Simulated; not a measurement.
# Charge state −1 of Sn_Ga in GaN (F-43m)

How does the lattice of GaN (F-43m) respond to Sn_Ga at charge −1, and which states lie at the filling edge? The model is a cell of 54 host atoms with 1 Ga taken out and 1 Sn put in.

Main program and level: unnamed code; plane-wave PAW DFT, r2SCAN; relaxation and single points of a defect supercell at fixed charge in a uniform background.

## (1) The structure

The cell holds 54 atoms: 26 Ga, 27 N and 1 Sn. Its edges and angles: a = 9.542 Å, b = 9.542 Å, c = 9.542 Å, α = 60.0°, β = 60.0°, γ = 60.0°. It derives from GaN (space group F-43m). Nearest the centre at fractional (0.333, 0.667, 0.667): Sn35 at 0.00 Å, N30 at 1.95 Å, N18 at 1.95 Å, N34 at 1.95 Å, N36 at 1.95 Å, Ga33 at 3.18 Å, Ga51 at 3.18 Å, Ga29 at 3.18 Å. The cell carries charge −1.

Coordinates:

```xyz
54
Lattice="0.0000 6.7473 6.7473 6.7473 0.0000 6.7473 6.7473 6.7473 0.0000" Properties=species:S:1:pos:R:3 pbc="T T T"
Ga    0.0000    0.0000    0.0000
N     1.1245    1.1245    1.1245
Ga    2.2491    2.2491    0.0000
N     3.3736    3.3736    1.1245
Ga    4.4982    4.4982    0.0000
N     5.6227    5.6227    1.1245
Ga    2.2491    0.0000    2.2491
N     3.3736    1.1245    3.3736
Ga    4.4982    2.2491    2.2491
N     5.6227    3.3736    3.3736
Ga    6.7473    4.4982    2.2491
N     7.8718    5.6227    3.3736
Ga    4.4982    0.0000    4.4982
N     5.6227    1.1245    5.6227
Ga    6.7473    2.2491    4.4982
N     7.8718    3.3736    5.6227
Ga    8.9964    4.4982    4.4982
N    10.1209    5.6227    5.6227
Ga    0.0000    2.2491    2.2491
N     1.1245    3.3736    3.3736
Ga    2.2491    4.4982    2.2491
N     3.3736    5.6227    3.3736
Ga    4.4982    6.7473    2.2491
N     5.6227    7.8718    3.3736
Ga    2.2491    2.2491    4.4982
N     3.3736    3.3736    5.6227
Ga    4.4982    4.4982    4.4982
N     5.6227    5.6227    5.6227
Ga    6.7473    6.7473    4.4982
N     7.8718    7.8718    5.6227
Ga    4.4982    2.2491    6.7473
N     5.6227    3.3736    7.8718
Ga    6.7473    4.4982    6.7473
N     7.8718    5.6227    7.8718
Sn    8.9964    6.7473    6.7473
N    10.1209    7.8718    7.8718
Ga    0.0000    4.4982    4.4982
N     1.1245    5.6227    5.6227
Ga    2.2491    6.7473    4.4982
N     3.3736    7.8718    5.6227
Ga    4.4982    8.9964    4.4982
N     5.6227   10.1209    5.6227
Ga    2.2491    4.4982    6.7473
N     3.3736    5.6227    7.8718
Ga    4.4982    6.7473    6.7473
N     5.6227    7.8718    7.8718
Ga    6.7473    8.9964    6.7473
N     7.8718   10.1209    7.8718
Ga    4.4982    4.4982    8.9964
N     5.6227    5.6227   10.1209
Ga    6.7473    6.7473    8.9964
N     7.8718    7.8718   10.1209
Ga    8.9964    8.9964    8.9964
N    10.1209   10.1209   10.1209
```

Known beforehand: the electronic dielectric constant, 6.00, and the static one, 10.56, computed on the host (DFPT, PBEsol, on the r2SCAN cell), and a cell off the functional's own equilibrium shifts the ionic part.

The cell's shortest repeat is 9.5 Å.

## (2) Relaxing the atoms, r2SCAN

Each atom starts 0.05 Å or so off its site in a random direction: a symmetric start keeps its symmetry, and would miss off-centre moves and Jahn–Teller distortions. Forces are taken on a 2×2×2 shifted mesh. The cell holds 1 electron more than the neutral one, with a uniform background that keeps it neutral on the whole.

Input file qm1.relax/input.yaml:

```yaml
crystal:
  lattice:
    - [0.0, 2.24909694, 2.24909694]
    - [2.24909694, 0.0, 2.24909694]
    - [2.24909694, 2.24909694, 0.0]
  atoms:
    - { symbol: Ga, position: [0.0, 0.0, 0.0] }
    - { symbol: "N", position: [0.25, 0.25, 0.25] }
  supercell: [3, 3, 3]
  defects: [{ substitution: { at: 34, symbol: Sn } }]
total_charge: -1
basis:
  ecutwfc: 500
  xc_grid: 2
hamiltonian:
  xc: r2scan
  pseudopotentials: { kind: paw, paw: { folder: soft_1 } }
kpoints:
  mp_grid: { grid: [2, 2, 2], shift: [0.5, 0.5, 0.5] }
scf:
  occupations: { method: fixed }
  max_iter: 60
output:
  forces: true
  charged_corrections: { epsilon: 6.0, static_epsilon: 10.56 }
relax:
  f_tol: 0.02
  max_steps: 80
  random_displacement: { amplitude: 0.05, seed: 4353 }
checkpoint:
  write: "../qm1.relax.run"
  compress: false
  write_wavefunctions: true
  write_every: 100000
```

On the command line:

```console
dft run input.yaml --threads 4 --pin off --max-ram 7536MiB --backend cpu --events-out ev --progress --plain --runs-dir out
```

Numbers of over 12 decimals in the logs are rounded to 6 here.

The log of the run:

```text
[... repeated set-up lines and file paths are left out, and long positions are rounded to six places ...]
Engine: dft, aarch64-unknown-linux-gnu
Pseudopotentials: kind: paw
Pseudopotential: Ga, paw, valence charge 13, recommended cutoff 500 eV (meta_gga), soft_1/Ga.paw
Pseudopotential: N, paw, valence charge 5, recommended cutoff 500 eV (meta_gga), soft_1/N.paw
Pseudopotential: Sn, paw, valence charge 14, recommended cutoff 500 eV (meta_gga), soft_1/Sn.paw
Functional definition: r2SCAN
  parameter k0 = 0.174
  parameter k1 = 0.065
  parameter a1 = 4.9479
  exchange = r2scan_x(k0 = k0, k1 = k1, a1 = a1)
  correlation = r2scan_c
Crystal: 54 atoms, lattice volume = 614.353 Å³
Basis set: ecut = 500 eV, 15593 PW (Γ), exchange–correlation on 144×144×144 points (8 copies of the dense FFT grid, shifted against one another)
Bands: 298, of which v1, the nominal top of the filled ones, is band 244 counted from 1 (243 counted from 0)
Symmetry: 1 space group operations
k-points: 4 of 8 (time reversal used)
Non-local potential: Ga, projectors of the file, l = 0: 2, l = 1: 2, l = 2: 3, l = 3: 1
Non-local potential: N, projectors of the file, l = 0: 2, l = 1: 2, l = 2: 1
Non-local potential: Sn, projectors of the file, l = 0: 2, l = 1: 2, l = 2: 2, l = 3: 1
PAW form: soft (Blöchl's): semilocal exchange-correlation on the pseudo side does not see the compensation charge
PAW frozen core: Ga, regenerated for the run's functional (the file was generated under x = pbe(κ = 0.804, μ = 0.219515), c = pbe(β = 0.066725))
PAW frozen core: N, regenerated for the run's functional (the file was generated under x = pbe(κ = 0.804, μ = 0.219515), c = pbe(β = 0.066725))
PAW frozen core: Sn, regenerated for the run's functional (the file was generated under x = pbe(κ = 0.804, μ = 0.219515), c = pbe(β = 0.066725))
PAW one-centre angular grid: Ga, 590 points (default); XC on 160 Gauss nodes
PAW one-centre angular grid: N, 302 points (default); XC on 160 Gauss nodes
PAW one-centre angular grid: Sn, 590 points (default); XC on 160 Gauss nodes
Initial density: superposition of atomic densities (chi_scale 0.1, normalization cell, long waves kept (reshape's long-wave potential 0.05 eV rms))
Initial wavefunctions: pseudopotential atomic-orbital guess
Functional: x = r2scan, c = r2scan; τ floored in thin density (d = 2e-4 eV/Å³)
SCF iter   1: F=—  HF=-115003.740872 eV  |F-HF|=—  |Δ(HF+E_count)|=         —  Δρ=1.10e-1  dr2=6.63e1  dr2_τ=8.20e0  ethr=3.10e-3  ⟨swp⟩=5.0  Hψ=3234  notcnv=0  defer=198
preconditioner: auto → Resta (q_TF=auto, 2.626 Å⁻¹)  ε∞=4.5  [insulator: Δε(μ)=0.597 eV  Ē_g=17.812 eV  n_scr=168 (ndim 8)  ℏωp=33.1 eV  f_vac=0.000  ε∞_Penn≈4.5]
SCF iter   2: F=—  HF=-114990.387525 eV  |F-HF|=—  |Δ(HF+E_count)|=    1.34e1  Δρ=4.88e-2  dr2=8.50e0  dr2_τ=1.04e0  ethr=3.10e-3  ⟨swp⟩=3.0  Hψ=2290  notcnv=0  defer=206
SCF iter   3: F=—  HF=-114991.608231 eV  |F-HF|=—  |Δ(HF+E_count)|=    1.22e0  Δρ=1.77e-2  dr2=1.39e0  dr2_τ=8.87e-2  ethr=1.74e-3  ⟨swp⟩=2.8  Hψ=1678  notcnv=0  defer=206
SCF iter   4: F=—  HF=-114991.602869 eV  |F-HF|=—  |Δ(HF+E_count)|=   5.36e-3  Δρ=3.04e-3  dr2=4.97e-2  dr2_τ=3.76e-3  ethr=2.84e-4  ⟨swp⟩=2.0  Hψ=1328  notcnv=0  defer=208
SCF iter   5: F=—  HF=-114991.617173 eV  |F-HF|=—  |Δ(HF+E_count)|=   1.43e-2  Δρ=2.33e-3  dr2=1.63e-2  dr2_τ=5.54e-4  ethr=1.02e-5  ⟨swp⟩=2.8  Hψ=1963  notcnv=0  defer=208
SCF iter   6: F=—  HF=-114991.612848 eV  |F-HF|=—  |Δ(HF+E_count)|=   4.33e-3  Δρ=5.80e-4  dr2=1.86e-3  dr2_τ=4.19e-5  ethr=3.34e-6  ⟨swp⟩=2.0  Hψ=1954  notcnv=0  defer=208
SCF iter   7: F=—  HF=-114991.612827 eV  |F-HF|=—  |Δ(HF+E_count)|=   2.11e-5  Δρ=1.53e-4  dr2=1.40e-4  dr2_τ=1.88e-5  ethr=3.80e-7  ⟨swp⟩=2.0  Hψ=2053  notcnv=0  defer=208
SCF iter   8: F=-114991.612810 eV  HF=-114991.612802 eV  |F-HF|=7.79e-6  |Δ(HF+E_count)|=   2.52e-5  Δρ=4.15e-5  dr2=6.02e-6  dr2_τ=5.46e-7  ethr=2.05e-9  ⟨swp⟩=3.0  Hψ=5075  notcnv=0
SCF 1 converged in 8 iterations: F = -114991.612810 eV  dr2 = 6.02e-6
  greatest PAW one-centre occupation: 0.994 electrons in one spin orbital (limit 2), on the Ga atom at site 24 (counted from 0), in its partial waves of l = 2
relax step   1: F+E_penalty+E_count = -114991.61280968 eV  Δ(F+E_penalty+E_count) = +0.000e0 eV  max|allowed force component| = 3.196e0 eV/Å  Δτ_max = 0.0000 Å  (8 SCF iters, dr2 threshold 1.00e-5 eV, accepted)
[... the SCF cycles and remarks between the steps are left out from here to the last step ...]
relax step   2: F+E_penalty+E_count = -114993.40721395 eV  Δ(F+E_penalty+E_count) = -1.794e0 eV  max|allowed force component| = 1.021e0 eV/Å  Δτ_max = 0.1130 Å  (6 SCF iters, dr2 threshold 1.00e-4 eV, accepted)
relax step   3: F+E_penalty+E_count = -114993.91267108 eV  Δ(F+E_penalty+E_count) = -5.055e-1 eV  max|allowed force component| = 1.452e-1 eV/Å  Δτ_max = 0.0597 Å  (6 SCF iters, dr2 threshold 6.52e-5 eV, accepted)
relax step   4: F+E_penalty+E_count = -114993.92339155 eV  Δ(F+E_penalty+E_count) = -1.072e-2 eV  max|allowed force component| = 2.510e-2 eV/Å  Δτ_max = 0.0227 Å  (6 SCF iters, dr2 threshold 1.32e-6 eV, accepted)
relax step   5: F+E_penalty+E_count = -114993.92350599 eV  Δ(F+E_penalty+E_count) = -1.144e-4 eV  max|allowed force component| = 3.673e-2 eV/Å  Δτ_max = 0.0037 Å  (6 SCF iters, accepted)
SCF iter   1: F=—  HF=-114993.923528 eV  |F-HF|=—  |Δ(HF+E_count)|=         —  Δρ=2.74e-4  dr2=1.90e-4  dr2_τ=5.91e-4  ethr=7.89e-7  ⟨swp⟩=4.2  Hψ=2709  notcnv=0  defer=208
SCF iter   2: F=—  HF=-114993.923748 eV  |F-HF|=—  |Δ(HF+E_count)|=   2.20e-4  Δρ=1.42e-4  dr2=4.34e-5  dr2_τ=8.21e-7  ethr=3.89e-8  ⟨swp⟩=2.8  Hψ=2283  notcnv=0  defer=202
SCF iter   3: F=—  HF=-114993.923709 eV  |F-HF|=—  |Δ(HF+E_count)|=   3.94e-5  Δρ=3.07e-5  dr2=3.87e-6  dr2_τ=2.65e-7  ethr=8.89e-9  ⟨swp⟩=2.0  Hψ=1856  notcnv=0  defer=194
SCF iter   4: F=—  HF=-114993.923710 eV  |F-HF|=—  |Δ(HF+E_count)|=   1.56e-6  Δρ=9.78e-6  dr2=5.47e-7  dr2_τ=5.90e-8  ethr=7.93e-10  ⟨swp⟩=2.0  Hψ=1966  notcnv=0  defer=194
SCF iter   5: F=—  HF=-114993.923710 eV  |F-HF|=—  |Δ(HF+E_count)|=   4.13e-8  Δρ=4.57e-6  dr2=1.41e-7  dr2_τ=1.83e-8  ethr=2.05e-11  ⟨swp⟩=5.0  Hψ=4022  notcnv=0
SCF iter   6: F=-114993.923710 eV  HF=-114993.923710 eV  |F-HF|=7.28e-10  |Δ(HF+E_count)|=   1.11e-8  Δρ=9.98e-7  dr2=6.24e-9  dr2_τ=4.73e-10  ethr=2.05e-11  ⟨swp⟩=4.0  Hψ=3484  notcnv=0
SCF 6 converged in 6 iterations: F = -114993.923710 eV  dr2 = 6.24e-9
relax step   6: F+E_penalty+E_count = -114993.92371010 eV  Δ(F+E_penalty+E_count) = -2.041e-4 eV  max|allowed force component| = 4.989e-3 eV/Å  Δτ_max = 0.0026 Å  (6 SCF iters, accepted)
NSCF: frozen V_eff on 4 k-points
the band table was solved once a step of the walk had ended and its energy, with any forces and stress, was formed, with the checks that follow a solve (4734 applications of the Hamiltonian). They found nothing against the state; [...]
iter 1 solved again at ethr=1.28e-12 eV; its pass at ethr=3.10e-3 eV (dr2=6.26e-9 eV) is discarded
SCF iter   1: F=—  HF=-114993.923710 eV  |F-HF|=—  |Δ(HF+E_count)|=         —  Δρ=9.98e-7  dr2=6.24e-9  dr2_τ=4.73e-10  ethr=1.28e-12  ⟨swp⟩=2.0  Hψ=4261  notcnv=0
SCF iter   2: F=-114993.923710 eV  HF=-114993.923710 eV  |F-HF|=1.37e-9  |Δ(HF+E_count)|=   2.12e-9  Δρ=5.72e-7  dr2=1.85e-9  dr2_τ=1.13e-10  ethr=1.28e-12  ⟨swp⟩=3.0  Hψ=2960  notcnv=0
SCF 7 converged in 2 iterations: F = -114993.923710 eV  dr2 = 1.85e-9
NSCF: frozen V_eff on 4 k-points
the band table was solved once a step of the walk had ended and its energy, with any forces and stress, was formed, with the checks that follow a solve (3579 applications of the Hamiltonian). They found nothing against the state; [...]
SCF converged after 2 iterations
Free energy (F): -114993.923710 eV
Harris-Foulkes:  -114993.923710 eV  (|F-HF|=1.37e-9)
Internal energy: -114993.923710 eV  (E = F + TS)
E sigma→0 (E₀):  -114993.923710 eV
Fermi energy:    13.222398 eV
--- Per-component energies (eV) ---
  E_band       = -353.502103
  E_kinetic    = 6584.591275
  E_local      = -37620.286020  (includes V_loc(G=0)·N_el)
  E_nonlocal   = -1196.899702
  E_hartree    = 23802.457602
  E_xc         = -3204.759622
  E_vxc        = -3835.520911  (∫ρ·V_xc dr)
  E_paw        = -60197.702466  (= ΣΔE_a)
  E_vpaw       = -12100.749202  (= ΣTr[D̂ρ^β])
  E_aug_tail   = 0.000567  (compensation charges beyond the density's cutoff)
  E_vtau       = 210.446669  (kinetic-family band-sum trace: ∫τ·v_τ [+ j·A + Jᵃ·Aᵃ] dr)
  E_ewald      = -43144.282718
  E_core_change = -17.042627  (= ΣΔE_core)
  E_smearing   = -0.000000  (= −TS)
  E_closure    = -0.000000  (closes the sum)
  E_deformation_potential = -18.315397  (in the stress; not in F)
  Σ components = -114993.923710   (vs F -114993.923710, Δ=0.00e0)
--- Forces (eV/Å), atoms counted from 1 ---
  atom   1  Ga     0.00013246     0.00164180     0.00117119
  atom   2  N      0.00032626    -0.00023898     0.00015246
  [... 14 atoms left out ...]
  atom  17  Ga     0.00191922    -0.00050494     0.00034310
  atom  18  N     -0.00263754    -0.00007132    -0.00029089
  [... 6 atoms left out ...]
  atom  25  Ga     0.00068681    -0.00093738    -0.00179783
  [... 3 atoms left out ...]
  atom  29  Ga    -0.00104427     0.00218451    -0.00182183
  atom  30  N      0.00002946    -0.00244271    -0.00034329
  [... 2 atoms left out ...]
  atom  33  Ga    -0.00081155    -0.00219231     0.00195180
  atom  34  N     -0.00005771    -0.00050449    -0.00229714
  atom  35  Sn    -0.00329915    -0.00498483    -0.00483382
  atom  36  N      0.00112652     0.00100207     0.00107828
  [... 10 atoms left out ...]
  atom  47  Ga    -0.00167073    -0.00057306     0.00088400
  [... 7 atoms left out ...]
  max |Σ_I F_I| component: 2.08e-3 eV/Å
--- Charged-cell corrections in eV (Makov–Payne, q = -1.000 e, ε = 10.560) ---
  F (periodic)     = -114993.923710  (uncorrected; the corrections below are reported, never added to it)
  E_corr1          = +0.231646  (monopole, q²α_M/2εL)
  F Makov-Payne    = -114993.692064  (F + E_corr1; no measured alignment; for a localised charge, not one spread in a band: unchecked)
  no potential alignment in this run, which stands beside a crystal: run the host's input off dft write-host-input, and read the two finished runs by dft place-levels (neither reads a slab, a wire or a sheet, whose cell leaves a vacuum)
--- Band table (eV) ---
  k-point 0: bands = ["-11.2766", "-11.2766", "-11.2765", "-11.0767", [... 290 left out ...] "19.0856", "19.2539", "20.1146", "20.1326"]
  k-point 1: bands = ["-11.2767", "-11.2766", "-11.2764", "-11.0767", [... 290 left out ...] "18.7717", "19.2359", "19.4734", "19.7384"]
  [... further k-points left out ...]
--- Relaxed structure (6 steps of the walk, 6 accepted, 0 SCFs on fresh bases) ---
  F+E_penalty+E_count = -114993.92371010 eV   max|allowed force component| = 4.989e-3 eV/Å
  atoms:
    - { symbol: Ga, position: [-4.372348314159456e-5, 0.000328, 4.5212149198605714e-5] }
    - { symbol: N, position: [0.083498, 0.083550, 0.083268] }
    [... 14 atoms left out ...]
    - { symbol: Ga, position: [-0.002593, 0.666275, 0.665998] }
    - { symbol: N, position: [0.064521, 0.756521, 0.756239] }
    [... 6 atoms left out ...]
    - { symbol: Ga, position: [0.332867, 0.330804, 0.003722] }
    [... 3 atoms left out ...]
    - { symbol: Ga, position: [0.332759, 0.330937, 0.665992] }
    - { symbol: N, position: [0.423000, 0.398040, 0.756239] }
    [... 2 atoms left out ...]
    - { symbol: Ga, position: [0.332759, 0.666274, 0.330657] }
    - { symbol: N, position: [0.422999, 0.756519, 0.397765] }
    - { symbol: Sn, position: [0.333364, 0.666876, 0.666600] }
    - { symbol: N, position: [0.423043, 0.756567, 0.756286] }
    [... 10 atoms left out ...]
    - { symbol: Ga, position: [0.670479, 0.330806, 0.666107] }
    [... 7 atoms left out ...]
```

The job ended after 5.1 min (4 threads of Arm Neoverse V2, shared host; peak memory 5.3 GiB).

Relaxation path:

| step | energy less that of the first step (eV) | largest force component (eV/Å) |
| --- | --- | --- |
| 1 | 0.0000 | 3.1955 |
| 2 | -1.7944 | 1.0213 |
| 3 | -2.2999 | 0.1452 |
| 4 | -2.3106 | 0.0251 |
| 5 | -2.3107 | 0.0367 |
| 6 | -2.3109 | 0.0050 |

The atoms that moved most (Å, from the sites as typed, ahead of the random displacement, the mean shift of all atoms taken out):

| atom | dx | dy | dz | length |
| --- | --- | --- | --- | --- |
| N36 | 0.085 | 0.085 | 0.085 | 0.148 |
| N30 | -0.085 | 0.085 | -0.085 | 0.147 |
| N18 | 0.085 | -0.085 | -0.085 | 0.147 |
| N34 | -0.085 | -0.085 | 0.085 | 0.147 |
| Ga23 | 0.023 | -0.006 | 0.023 | 0.033 |
| Ga53 | -0.005 | 0.023 | 0.023 | 0.033 |
| Ga31 | 0.023 | 0.023 | -0.006 | 0.033 |
| Ga17 | -0.008 | -0.022 | -0.022 | 0.032 |

The largest force component ends at 0.0050 eV/Å, within the tolerance of 0.02 eV/Å. The energy fell by 2.31 eV, counted from the randomly displaced start.

Neighbours of Sn35 at the end:

| atom | distance (Å) |
| --- | --- |
| N34 | 2.095 |
| N30 | 2.095 |
| N18 | 2.095 |
| N36 | 2.096 |
| Ga29 | 3.211 |
| Ga33 | 3.211 |
| Ga17 | 3.211 |
| Ga47 | 3.212 |
| Ga25 | 3.212 |
| Ga51 | 3.212 |
| Ga21 | 3.212 |
| Ga13 | 3.212 |
| Ga5 | 3.212 |
| Ga53 | 3.214 |
| Ga31 | 3.214 |
| Ga23 | 3.214 |

(Part 1 of 2 ends here.)

[Logs are printed without paths, hosts, clocks, repeated set-up lines and the standing remarks that a program may print on its own settings, such as how far it seeks lower states.]

[Hosts, paths, dates, database ids (printed as entryN), source tags and the programs' standing remarks are cut or masked in the printed files.]

[A defect's name tells the site on which it was built; relaxed atoms can leave that site.]

[For some hosts the program warned that the k-mesh of the response run may be too coarse for force constants and the static dielectric constant; such warnings are not shown here.]
